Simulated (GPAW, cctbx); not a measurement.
# Reading charge transfer from structure factors

GaCuSe2, I-42d (no. 122), a = 5.7067 Å, b = 5.7067 Å, c = 11.2599 Å, α = 90.00°, β = 90.00°, γ = 90.00°.

```
atom  mult.       x    y    z
 Se1      8  0.7437  1/4  1/8
 Ga1      4       0  1/2  1/4
 Cu1      4     1/2    0  1/4
```

The structure was built from the chalcopyrite structure type, with a starting volume within about 10 % of a database entry's, and then relaxed; it need not be the stable form.

Absolute values of the static structure factors of the conventional cell from DFT (PBE, GPAW) against free spherical atoms, in electrons:

```csv
hkl,d (Å),free atoms,crystal
101,5.090,0.33,0.44
112,3.280,311.56,312.17
103,3.136,8.84,8.72
200,2.853,23.39,24.41
004,2.815,23.62,24.58
202,2.545,0.34,0.31
211,2.489,12.08,12.07
213,2.110,8.08,8.05
105,2.095,8.43,8.80
220,2.018,379.17,378.26
```

**Question.** Which way does charge move, and which reflections show it best?

Project each element's phase sum on the total phase. |F| rises if density moves to atoms that scatter in phase and falls if it moves to atoms that scatter against it; the rule is for low angles, since changes of shape take over beyond. Where all elements are in phase the terms compete, and the compactness of the donor's and the acceptor's density matters too.

| hkl | Se in phase | Ga in phase | Cu in phase | change (e) | (%) |
| --- | --- | --- | --- | --- | --- |
| 101 | +0.2 | -2.8 | +2.8 | +0.11 | - |
| 112 | +6.0 | +2.7 | +2.7 | +0.61 | +0.2 |
| 103 | +0.2 | +2.8 | -2.8 | -0.12 | -1.3 |
| 200 | +8.0 | -4.0 | -4.0 | +1.01 | +4.3 |
| 004 | +8.0 | -4.0 | -4.0 | +0.96 | +4.1 |
| 202 | 0.0 | 0.0 | 0.0 | -0.03 | - |
| 211 | +0.3 | +2.0 | -2.0 | -0.01 | -0.1 |
| 213 | +0.3 | 0.0 | 0.0 | -0.03 | -0.4 |

Low-angle reflections that set elements apart and change by more than 0.05 e: 103, 200 and 004 (211 and 213 hardly move and tell little). The signs fit a gain of density on Se and a loss on Ga and Cu. The best witness is 200, +4.3 %, where Se enters with +8.0. The real-space density agrees: Voronoi charges Se -0.14, Ga +0.21, Cu +0.07 e. The shortest bond, Se–Cu, has Δρ = +0.08 e/Å³ at its midpoint.

Run times and hardware (GaCuSe2), on shared hosts:

| program | run | level | atoms | k-mesh | cutoff | hardware | wall time |
| --- | --- | --- | --- | --- | --- | --- | --- |
| GPAW | relaxation | PBE | 8 | 3×3×3 | 570 eV | 4 MPI ranks of Intel Xeon Platinum 8488C (Sapphire Rapids) | 49 s |
| GPAW | SCF and density | PBE | 8 | 4×4×4 | 450 eV | 4 MPI ranks of Intel Xeon Platinum 8488C (Sapphire Rapids) | 20 s |
| cctbx | structure factors | – | – | – | – | 1 thread of Intel Xeon Platinum 8488C (Sapphire Rapids) | 0.27 s |

Each time is that of one step. Some steps read the files of earlier runs, which need not all be listed here.

[Outputs are excerpts: Python notices, other lines and further rows are left out; steps that failed or that the build refused (PBEsol, TPSS) are not shown.]

[Logs are printed without paths, hosts, clocks, repeated set-up lines and the standing remarks that a program may print on its own settings, such as how far it seeks lower states.]
